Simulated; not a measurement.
**What do other settings change for random rock-salt alloy of NbC and TiC (64 atoms)?**

The cell holds 64 atoms: 24 Ti, 32 C and 8 Nb. Its edges and angles: a = 8.727 Å, b = 8.727 Å, c = 8.727 Å, α = 90.0°, β = 90.0°, γ = 90.0°. It derives from NbC (rock-salt) and TiC, repeated 2×2×2. Rock-salt NbC, 2 x 2 x 2 conventional cells, 24 of 32 Nb sites given to Ti at random (x = 0.750), lattice by Vegard's rule (a = 4.364 Å); not relaxed, displaced by a Gaussian of 0.02 Å.

Geometry: as in the input.

Reference run: Kohn-Sham DFT, PBE, PAW (set soft_2), plane waves, cutoff 420 eV, k-mesh 2×2×2, fermi-dirac smearing of 0.05 eV.

| Property | Result |
| --- | --- |
| r.m.s. force component | 0.3827 eV/Å |
| pressure | 2.705 GPa |
| spacing of highest filled and lowest empty level | 0.0035 eV |
| SCF cycles | 8 |
| time | 89 s on 4 threads of Arm Neoverse V2, shared host |

Variants, in no order:
A. support functions medium
B. cutoff 250 eV
C. dispersion D3(BJ)+ATM
D. functional BLYP

**Question.** Rank the variants by how far their forces lie from the reference's, least first.

A, C, D, B.

```csv
variant,"Δ force, r.m.s. (meV/Å)",share of r.m.s. force (%)
A. support functions medium,0.353,0.0922
C. dispersion D3(BJ)+ATM,1.11,0.291
D. functional BLYP,24.4,6.37
B. cutoff 250 eV,79.6,20.8
```

[Logs are printed without paths, hosts, clocks, repeated set-up lines and the standing remarks that a program may print on its own settings, such as how far it seeks lower states.]

[Hosts, paths, dates, database ids (printed as entryN), source tags and the programs' standing remarks are cut or masked in the printed files.]
